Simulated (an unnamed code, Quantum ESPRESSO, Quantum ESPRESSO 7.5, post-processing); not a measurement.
## honeycomb AsSb, layer by layer

What does each added layer of honeycomb AsSb bring in screening, and what does it do to the gap?

Calculated with Quantum ESPRESSO 7.5; plane-wave DFT, PBE, PseudoDojo norm-conserving pseudopotentials (geometry by the unnamed code with PAW datasets; geometry under PBE and PBE-D3(BJ)).

This is a report of a sequence of runs, with most program output left out.

### 1. The starting structure

The cell holds 2 atoms: 1 Sb and 1 As. Its edges and angles: a = 3.860 Å, b = 3.860 Å, c = 18.520 Å, α = 90.0°, β = 90.0°, γ = 120.0°. It derives from AsSb. Vacuum lies along c.

This sheet is a model structure: its symmetry is held, and its stability is not tested here.

### 2. Geometry from the unnamed code, 1 layer

The geometry comes first, from a plane-wave PAW code, so that the later runs on this slab share one structure.

The input, input.yaml:

```yaml
crystal:
  lattice:
    - [3.86, 0.0, 0.0]
    - [-1.93, 3.3428580586, 0.0]
    - [0.0, 0.0, 18.52]
  atoms:
    - { symbol: Sb, position: [0.6666666667, 0.3333333333, 0.4589632829] }
    - { symbol: As, position: [0.3333333333, 0.6666666667, 0.5410367171] }
kpoints:
  mp_grid: { grid: [6, 6, 1] }
hamiltonian:
  xc: pbe
scf:
  occupations: { method: fermi_dirac, width: 0.05 }
  convergence: { dr2_threshold: 1.0e-08 }
efield:
  axis: 3
  dipole_correction: true
  ramp_position: 0.97
  ramp_width: 0.04
relax:
  f_tol: 0.01
  cell: { fix: [c, alpha, beta] }
output:
  write_potential: true
  write_density: true
  volumetric_format: npy
```

Run with:

```console
dft run input.yaml --threads 4 --pin off --max-ram 8192MiB --backend cpu --events-out ev --progress --plain --runs-dir out
```

It took 13 s on 4 threads of Intel Xeon at 2.70GHz, shared host; peak memory 0.52 GiB.

Step by step:

| step | energy less that of the first step (eV) | largest force component (eV/Å) | pressure (GPa) | volume (Å³) |
| --- | --- | --- | --- | --- |
| 1 | 0.0000 | 0.1204 | -0.01 | 238.97 |
| 2 | 0.0060 | 0.3847 | 0.21 | 241.35 |
| 3 | -0.0011 | 0.0095 | 0.03 | 240.15 |
| 4* | -0.0012 | 0.0095 | 0.03 | 240.15 |

Relaxation steps marked * repeat the geometry before them on a plane-wave basis chosen anew for their cell, so energy and pressure can jump there. Relaxation step 2 was tried and not accepted.

Forces are held to the 6 operations that the run works with; a distortion that breaks them can't arise in this run.

| cell as run | before | after | change |
| --- | --- | --- | --- |
| a (Å) | 3.860 | 3.870 | +0.2 % |
| b (Å) | 3.860 | 3.870 | +0.2 % |

Final coordinates:

```xyz
2
Lattice="3.8695 0.0000 0.0000 -1.9348 3.3511 0.0000 0.0000 0.0000 18.5200" Properties=species:S:1:pos:R:3
Sb    1.9348    1.1170    8.5077
As    0.0000    2.2341   10.0123
```

This step gave:

* free energy: -11340.5195 eV
* Fermi energy: -1.285 eV
* gap by band count: 1.519 eV
* symmetry operations: 6
* dipole along the normal: -0.02474 e·Å
* vacuum level at the upper face over a Fermi level inside the gap: 4.606 eV
* vacuum level at the lower face over a Fermi level inside the gap: 4.261 eV

### 3. Self-consistent run, 1 layer: no field

The zero-field run is the reference. tefield and dipfield are on already, so that all runs share k-points and boundary.

Level of this step: plane-wave DFT, PBE, PseudoDojo norm-conserving pseudopotentials (Quantum ESPRESSO 7.5).

The input, n1.f0.in:

```
&control
  prefix = 'n1.f0'
  outdir = './out'
  pseudo_dir = './pseudo'
  calculation = 'scf'
  tprnfor = .true.
  tefield = .true.
  dipfield = .true.
/
&system
  ibrav = 0
  nat = 2
  ntyp = 2
  ecutwfc = 76
  ecutrho = 304
  occupations = 'smearing'
  smearing = 'fd'
  degauss = 0.004
  edir = 3
  emaxpos = 0.97
  eopreg = 0.04
  eamp = 0.0
  nbnd = 19
/
&electrons
  conv_thr = 1e-09
  mixing_beta = 0.4
  electron_maxstep = 120
  mixing_mode = 'plain'
/
ATOMIC_SPECIES
  Sb  121.7600  Sb.dojo-sr-pbe-0.4.1-standard.upf
  As  74.9216  As.dojo-sr-pbe-0.4.1-standard.upf
CELL_PARAMETERS angstrom
  3.86951629028936 0.00000000000000 -0.00000000000000
  -1.93475814514468 3.35109940774830 0.00000000000000
  -0.00000000000000 -0.00000000000000 18.52000000000000
ATOMIC_POSITIONS crystal
  Sb  0.666666666667 0.333333333333 0.459381604359
  As  0.333333333333 0.666666666667 0.540618395641
K_POINTS automatic
  6 6 1 0 0 0
```

Run with:

```console
OMP_NUM_THREADS=1 mpirun -n 4 pw.x -nk 2 -in n1.f0.in > n1.f0.out
```

Read from the output:

```
free energy                          : -5361.0934 eV
Fermi energy                         : -1.218 eV
dipole along the normal              : -0.02392 e·Å
valence top, on the run's zero       : -1.944 eV
conduction bottom, on the run's zero : -0.4320 eV
gap by band count                    : 1.512 eV
```

The run needed 11 iterations to bring the estimated error under 1e-09 Ry; the largest force on any atom, held or free, is 0.04 eV/Å.

### 4. Potential by pp.x, 1 layer

The vacuum level is read from the electrostatic potential (plot_num = 11), averaged over planes.

The input, n1.f0.pot.in:

```
&inputpp
  prefix = 'n1.f0'
  outdir = './out'
  filplot = 'n1.f0.pot.dat'
  plot_num = 11
/
```

Run with:

```console
OMP_NUM_THREADS=1 mpirun -n 4 pp.x -in n1.f0.pot.in > n1.f0.pot.out
```

This step gave:

```
slope of the potential above                                          : 5.92e-5 eV/Å
upper vacuum line continued to the top atoms, over the valence top    : 5.343 eV
slope of the potential below                                          : -1.09e-4 eV/Å
lower vacuum line continued to the bottom atoms, over the valence top : 5.009 eV
vacuum level at the upper face over the valence top of the mesh       : 5.343 eV
vacuum level at the lower face over the valence top of the mesh       : 5.009 eV
```

Electrostatic potential energy of an electron, with the sawtooth; zero at the highest filled level of the SCF mesh. Potential energy, planar mean against z:

z (Å), potential energy, planar mean (eV) and a bar from the least value:
```
      0.0        5.1 ##############################
      0.5        5.0 ##############################
      1.0        5.0 ##############################
      1.5        5.0 ##############################
      2.0        5.0 ##############################
      2.5        5.0 ##############################
      3.0        5.0 ##############################
      3.5        5.0 ##############################
      4.0        5.0 ##############################
      4.5        5.0 ##############################
      5.0        5.0 ##############################
      5.5        5.0 #############################
      6.0        4.9 #############################
      6.5        4.7 #############################
      7.0        4.0 ############################
      7.5        1.5 ########################
      8.0       -6.5 #############
      8.5      -15.1 
      9.0       -8.6 ##########
      9.5       -5.6 ##############
     10.0       -7.6 ###########
     10.5       -2.7 ##################
     11.0        3.0 ###########################
     11.5        4.7 #############################
     12.0        5.2 ##############################
     12.5        5.3 ##############################
     13.0        5.3 ##############################
     13.5        5.3 ##############################
     14.0        5.3 ##############################
     14.5        5.3 ##############################
     15.0        5.3 ##############################
     15.5        5.3 ##############################
     16.0        5.3 ##############################
     16.5        5.3 ##############################
     17.0        5.3 ##############################
     17.5        5.3 ##############################
     18.0        5.3 ##############################
```

### 5. Ground state, 1 layer: field 0.1 V/Å

eamp is the field in Hartree atomic units (1 a.u. = 51.42 V/Å). With dipfield on, it is the field in the vacuum beside an isolated sheet. The run starts from the density of the one before.

n1.f1.in, as its differences from the input of step 3:

```diff
@@ -1,3 +1,3 @@
 &control
-  prefix = 'n1.f0'
+  prefix = 'n1.f1'
   outdir = './out'
@@ -21,3 +21,3 @@
   eopreg = 0.04
-  eamp = 0.0
+  eamp = 0.00194469
   nbnd = 19
@@ -29,2 +29,3 @@
   mixing_mode = 'plain'
+  startingpot = 'file'
 /
```

Run with:

```console
cp -r out/n1.f0.save out/n1.f1.save
OMP_NUM_THREADS=1 mpirun -n 4 pw.x -nk 2 -in n1.f1.in > n1.f1.out
```

This step gave:

* free energy: -5361.0925 eV
* Fermi energy: -1.213 eV
* dipole along the normal: 0.006558 e·Å
* valence top, on the run's zero: -1.939 eV
* conduction bottom, on the run's zero: -0.4271 eV

### 6. Electrostatic potential, 1 layer

The input, n1.f1.pot.in:

```
&inputpp
  prefix = 'n1.f1'
  outdir = './out'
  filplot = 'n1.f1.pot.dat'
  plot_num = 11
/
```

Run with:

```console
OMP_NUM_THREADS=1 mpirun -n 4 pp.x -in n1.f1.pot.in > n1.f1.pot.out
```

Read from the output:

- slope of the potential above: 0.1000 eV/Å
- upper vacuum line continued to the top atoms, over the valence top: 5.218 eV
- slope of the potential below: 0.09986 eV/Å
- lower vacuum line continued to the bottom atoms, over the valence top: 5.159 eV

The slope in the vacuum is 0.100 eV/Å for an applied 0.10 V/Å, as it should be.

### 7. Band structure, 1 layer: no field

The density is frozen and the levels are solved along a path.

n1.f0.bands.in, as its differences from the input of step 5:

```diff
@@ -1,7 +1,6 @@
 &control
-  prefix = 'n1.f1'
+  prefix = 'n1.f0.bands'
   outdir = './out'
   pseudo_dir = './pseudo'
-  calculation = 'scf'
-  tprnfor = .true.
+  calculation = 'bands'
   tefield = .true.
@@ -21,3 +20,3 @@
   eopreg = 0.04
-  eamp = 0.00194469
+  eamp = 0.0
   nbnd = 19
@@ -25,7 +24,6 @@
 &electrons
-  conv_thr = 1e-09
+  conv_thr = 1e-07
   mixing_beta = 0.4
   electron_maxstep = 120
-  mixing_mode = 'plain'
-  startingpot = 'file'
+  mixing_mode = 'local-TF'
 /
@@ -41,3 +39,7 @@
   As  0.333333333333 0.666666666667 0.540618395641
-K_POINTS automatic
-  6 6 1 0 0 0
+K_POINTS crystal_b
+4
+  0.0000000000 0.0000000000 0.0000000000 12
+  0.5000000000 0.0000000000 0.0000000000 12
+  0.3333333333 0.3333333333 0.0000000000 12
+  0.0000000000 0.0000000000 0.0000000000 1
```

Run with:

```console
cp -r out/n1.f0.save out/n1.f0.bands.save
cp out/n1.f0.xml out/n1.f0.bands.xml
OMP_NUM_THREADS=1 mpirun -n 4 pw.x -nk 4 -in n1.f0.bands.in > n1.f0.bands.out
```

Read from the output:

```
dipole along the normal              : -0.02392 e·Å
valence top, on the run's zero       : -1.944 eV
conduction bottom, on the run's zero : -0.4320 eV
```

Band numbers count within the set of bands kept for display. Electronic bands along the path, in eV, zero at the highest filled level of the SCF mesh; v1 is the highest filled band, c1 the lowest empty one:

| point | v4 | v3 | v2 | v1 | c1 | c2 | c3 | c4 |
| --- | --- | --- | --- | --- | --- | --- | --- | --- |
| Γ | -6.64 | -0.48 | 0.00 | 0.00 | 1.72 | 3.31 | 3.31 | 4.59 |
| halfway | -6.81 | -2.78 | -0.99 | -0.40 | 1.63 | 3.87 | 4.05 | 5.34 |
| M | -8.12 | -3.08 | -1.63 | -1.39 | 1.80 | 2.94 | 4.10 | 5.75 |
| halfway | -8.20 | -3.32 | -2.18 | -1.39 | 2.32 | 3.40 | 3.80 | 6.21 |
| K | -8.40 | -3.80 | -1.96 | -1.60 | 1.80 | 3.78 | 4.44 | 7.41 |
| halfway | -6.94 | -2.79 | -1.94 | -0.38 | 2.51 | 3.20 | 4.20 | 5.62 |
| Γ | -6.64 | -0.48 | 0.00 | 0.00 | 1.72 | 3.31 | 3.31 | 4.59 |

Along this path the valence top lies at Γ and the conduction bottom between Γ and M.

### 8. Polarisability from the dipole between 0 and 0.1 V/A, 1 layer

This step gave:

| Item | Value |
| --- | --- |
| change of slope in the vacuum | 0.09999 eV/Å |
| polarisability a cell | 4.389 Å³ |
| sheet polarisability 4πα/A | 4.254 Å |

Table of change of the potential energy, second field less first by z:

z (Å), change of the potential energy, second field less first (eV) and a bar from the least value:
```
        0     -0.344 ######
        1     -0.601 
        2     -0.501 ##
        3     -0.401 #####
        4     -0.301 #######
        5     -0.201 ##########
        6     -0.106 ############
        7     -0.031 ##############
        8     -0.003 ###############
        9      0.001 ###############
       10     -0.001 ###############
       11      0.016 ###############
       12      0.082 #################
       13      0.175 ###################
       14      0.274 ######################
       15      0.374 ########################
       16      0.474 ###########################
       17      0.574 #############################
       18      0.606 ##############################
```

### 9. Geometry from the unnamed code, 2 layers

Level of this step: plane-wave DFT, PBE-D3(BJ), unnamed-code PAW (unnamed code).

System of this step: honeycomb AsSb, 2 layers, AA' stacking. The cell holds 4 atoms: 2 Sb and 2 As. Its edges and angles: a = 3.860 Å, b = 3.860 Å, c = 23.340 Å, α = 90.0°, β = 90.0°, γ = 120.0°. It derives from AsSb. Vacuum lies along c.

input.yaml, the sections that differ from step 2:

```yaml
crystal:
  lattice:
    - [3.86, 0.0, 0.0]
    - [-1.93, 3.3428580586, 0.0]
    - [0.0, 0.0, 23.34]
  atoms:
    - { symbol: Sb, position: [0.6666666667, 0.3333333333, 0.3641816624] }
    - { symbol: As, position: [0.3333333333, 0.6666666667, 0.4293059126] }
    - { symbol: Sb, position: [0.3333333333, 0.6666666667, 0.5706940874] }
    - { symbol: As, position: [0.6666666667, 0.3333333333, 0.6358183376] }
hamiltonian:
  xc: pbe
  dispersion: d3bj
# kpoints, scf, efield, relax, output: as in step 2
```

Run with:

```console
dft run input.yaml --threads 4 --pin off --max-ram 8192MiB --backend cpu --events-out ev --progress --plain --runs-dir out
```

Elapsed: 23 s, on 4 threads; peak memory 0.65 GiB.

The steps of the relaxation:

| step | energy less that of the first step (eV) | largest force component (eV/Å) | pressure (GPa) | volume (Å³) |
| --- | --- | --- | --- | --- |
| 1 | 0.0000 | 0.4892 | 0.09 | 301.17 |
| 2 | -0.0480 | 0.6857 | 0.47 | 301.79 |
| 3 | -0.0908 | 0.0676 | -0.08 | 300.64 |
| 4 | -0.0961 | 0.0225 | -0.15 | 299.72 |
| 5 | -0.0976 | 0.0153 | -0.11 | 298.50 |
| 6 | -0.0986 | 0.0054 | 0.00 | 296.52 |
| 7* | -0.0982 | 0.0054 | 0.00 | 296.52 |

Relaxation steps marked * repeat the geometry before them on a plane-wave basis chosen anew for their cell, so energy and pressure can jump there.

| cell as run | before | after | change |
| --- | --- | --- | --- |
| a (Å) | 3.860 | 3.830 | -0.8 % |
| b (Å) | 3.860 | 3.830 | -0.8 % |

The atoms that moved most (Å, along periodic axes as changes of fractional coordinates times the final cell, across vacuum about the mean position):

| atom | dx | dy | dz | length |
| --- | --- | --- | --- | --- |
| Sb3 | 0.000 | 0.000 | 0.294 | 0.294 |
| As2 | 0.000 | 0.000 | -0.293 | 0.293 |
| Sb1 | 0.000 | 0.000 | -0.290 | 0.290 |
| As4 | 0.000 | 0.000 | 0.290 | 0.290 |

The relaxed structure:

```xyz
4
Lattice="3.8301 0.0000 0.0000 -1.9151 3.3170 0.0000 0.0000 0.0000 23.3400" Properties=species:S:1:pos:R:3
Sb    1.9151    1.1057    8.2098
As    0.0000    2.2113    9.7265
Sb    0.0000    2.2113   13.6136
As    1.9151    1.1057   15.1301
```

This step gave:

| Item | Value |
| --- | --- |
| free energy | -22682.0821 eV |
| Fermi energy | 0.6432 eV |
| gap by band count | 1.048 eV |
| dipole along the normal | -0.03820 e·Å |
| vacuum level at the upper face over a Fermi level inside the gap | 4.733 eV |
| vacuum level at the lower face over a Fermi level inside the gap | 4.189 eV |

### 10. Self-consistent run, 2 layers: no field

Level of this step: plane-wave DFT, PBE, PseudoDojo norm-conserving pseudopotentials (Quantum ESPRESSO 7.5).

The input, n2.f0.in:

```
&control
  prefix = 'n2.f0'
  outdir = './out'
  pseudo_dir = './pseudo'
  calculation = 'scf'
  tprnfor = .true.
  tefield = .true.
  dipfield = .true.
/
&system
  ibrav = 0
  nat = 4
  ntyp = 2
  ecutwfc = 76
  ecutrho = 304
  occupations = 'smearing'
  smearing = 'fd'
  degauss = 0.004
  edir = 3
  emaxpos = 0.97
  eopreg = 0.04
  eamp = 0.0
  nbnd = 34
/
&electrons
  conv_thr = 1e-09
  mixing_beta = 0.4
  electron_maxstep = 120
  mixing_mode = 'plain'
/
ATOMIC_SPECIES
  Sb  121.7600  Sb.dojo-sr-pbe-0.4.1-standard.upf
  As  74.9216  As.dojo-sr-pbe-0.4.1-standard.upf
CELL_PARAMETERS angstrom
  3.83011946532400 0.00000000000000 -0.00000000000000
  -1.91505973266200 3.31698075649986 -0.00000000000000
  -0.00000000000000 -0.00000000000000 23.34000000000000
ATOMIC_POSITIONS crystal
  Sb  0.666666666667 0.333333333333 0.351748973688
  As  0.333333333333 0.666666666667 0.416731569403
  Sb  0.333333333333 0.666666666667 0.583272352013
  As  0.666666666667 0.333333333333 0.648247104896
K_POINTS automatic
  6 6 1 0 0 0
```

Run with:

```console
OMP_NUM_THREADS=1 mpirun -n 4 pw.x -nk 2 -in n2.f0.in > n2.f0.out
```

Read from the output:

- free energy: -10722.1476 eV
- Fermi energy: 0.7651 eV
- dipole along the normal: -0.03652 e·Å
- valence top, on the run's zero: 0.2539 eV
- conduction bottom, on the run's zero: 1.302 eV

### 11. Potential by pp.x, 2 layers

The input, n2.f0.pot.in:

```
&inputpp
  prefix = 'n2.f0'
  outdir = './out'
  filplot = 'n2.f0.pot.dat'
  plot_num = 11
/
```

Run with:

```console
OMP_NUM_THREADS=1 mpirun -n 4 pp.x -in n2.f0.pot.in > n2.f0.pot.out
```

This step gave:

| Item | Value |
| --- | --- |
| slope of the potential above | 9.06e-5 eV/Å |
| upper vacuum line continued to the top atoms, over the valence top | 5.246 eV |
| slope of the potential below | -1.47e-4 eV/Å |
| lower vacuum line continued to the bottom atoms, over the valence top | 4.726 eV |
| vacuum level at the upper face over the valence top of the mesh | 5.246 eV |
| vacuum level at the lower face over the valence top of the mesh | 4.726 eV |

### 12. Ground state, 2 layers: field 0.1 V/Å

n2.f1.in, as its differences from the input of step 10:

```diff
@@ -1,3 +1,3 @@
 &control
-  prefix = 'n2.f0'
+  prefix = 'n2.f1'
   outdir = './out'
@@ -21,3 +21,3 @@
   eopreg = 0.04
-  eamp = 0.0
+  eamp = 0.00194469
   nbnd = 34
@@ -29,2 +29,3 @@
   mixing_mode = 'plain'
+  startingpot = 'file'
 /
```

Run with:

```console
cp -r out/n2.f0.save out/n2.f1.save
OMP_NUM_THREADS=1 mpirun -n 4 pw.x -nk 2 -in n2.f1.in > n2.f1.out
```

This step gave:

* free energy: -10722.1470 eV
* Fermi energy: 0.7789 eV
* dipole along the normal: 0.02538 e·Å
* valence top, on the run's zero: 0.3049 eV
* conduction bottom, on the run's zero: 1.292 eV
* gap by band count: 0.9873 eV

### 13. Electrostatic potential, 2 layers

The input, n2.f1.pot.in:

```
&inputpp
  prefix = 'n2.f1'
  outdir = './out'
  filplot = 'n2.f1.pot.dat'
  plot_num = 11
/
```

Run with:

```console
OMP_NUM_THREADS=1 mpirun -n 4 pp.x -in n2.f1.pot.in > n2.f1.pot.out
```

This step gave:

* slope of the potential above: 0.1001 eV/Å
* upper vacuum line continued to the top atoms, over the valence top: 5.120 eV
* slope of the potential below: 0.09981 eV/Å
* lower vacuum line continued to the bottom atoms, over the valence top: 4.789 eV

The slope in the vacuum is 0.100 eV/Å for an applied 0.10 V/Å, as it should be.

### 14. Bands along a path, 2 layers: no field

n2.f0.bands.in, as its differences from the input of step 12:

```diff
@@ -1,7 +1,6 @@
 &control
-  prefix = 'n2.f1'
+  prefix = 'n2.f0.bands'
   outdir = './out'
   pseudo_dir = './pseudo'
-  calculation = 'scf'
-  tprnfor = .true.
+  calculation = 'bands'
   tefield = .true.
@@ -21,3 +20,3 @@
   eopreg = 0.04
-  eamp = 0.00194469
+  eamp = 0.0
   nbnd = 34
@@ -25,7 +24,6 @@
 &electrons
-  conv_thr = 1e-09
+  conv_thr = 1e-07
   mixing_beta = 0.4
   electron_maxstep = 120
-  mixing_mode = 'plain'
-  startingpot = 'file'
+  mixing_mode = 'local-TF'
 /
@@ -43,3 +41,7 @@
   As  0.666666666667 0.333333333333 0.648247104896
-K_POINTS automatic
-  6 6 1 0 0 0
+K_POINTS crystal_b
+4
+  0.0000000000 0.0000000000 0.0000000000 12
+  0.5000000000 0.0000000000 0.0000000000 12
+  0.3333333333 0.3333333333 0.0000000000 12
+  0.0000000000 0.0000000000 0.0000000000 1
```

Run with:

```console
cp -r out/n2.f0.save out/n2.f0.bands.save
cp out/n2.f0.xml out/n2.f0.bands.xml
OMP_NUM_THREADS=1 mpirun -n 4 pw.x -nk 4 -in n2.f0.bands.in > n2.f0.bands.out
```

This step gave:

* dipole along the normal: -0.03652 e·Å
* valence top, on the run's zero: 0.2540 eV
* conduction bottom, on the run's zero: 1.302 eV
* gap by band count: 1.048 eV

Band numbers count within the set of bands kept for display. Electronic bands along the path, in eV, zero at the highest filled level of the SCF mesh; v1 is the highest filled band, c1 the lowest empty one:

| point | v4 | v3 | v2 | v1 | c1 | c2 | c3 | c4 |
| --- | --- | --- | --- | --- | --- | --- | --- | --- |
| Γ | -0.20 | -0.19 | 0.00 | 0.00 | 1.55 | 2.05 | 3.11 | 3.11 |
| halfway | -1.22 | -1.07 | -1.03 | -0.20 | 1.27 | 1.72 | 3.54 | 3.79 |
| M | -1.93 | -1.89 | -1.69 | -1.39 | 1.45 | 1.76 | 2.34 | 3.21 |
| halfway | -2.63 | -2.26 | -1.88 | -1.37 | 1.78 | 2.31 | 3.02 | 3.21 |
| K | -2.52 | -2.14 | -1.91 | -1.58 | 1.26 | 1.77 | 3.31 | 3.44 |
| halfway | -2.23 | -2.03 | -1.02 | -0.19 | 2.09 | 2.56 | 3.00 | 3.21 |
| Γ | -0.20 | -0.19 | 0.00 | 0.00 | 1.55 | 2.05 | 3.11 | 3.11 |

Along this path the valence top lies at Γ and the conduction bottom between Γ and M.

(Part 1 of 2 ends here.)

[Logs are printed without paths, hosts, clocks, repeated set-up lines and the standing remarks that a program may print on its own settings, such as how far it seeks lower states.]

[Hosts, paths, dates, database ids (printed as entryN), source tags and the programs' standing remarks are cut or masked in the printed files.]

[Maps of the electrostatic potential energy from the unnamed code leave out the sawtooth potential of an applied field or a dipole correction, so their vacuum need not be flat; planar profiles and work functions include it.]
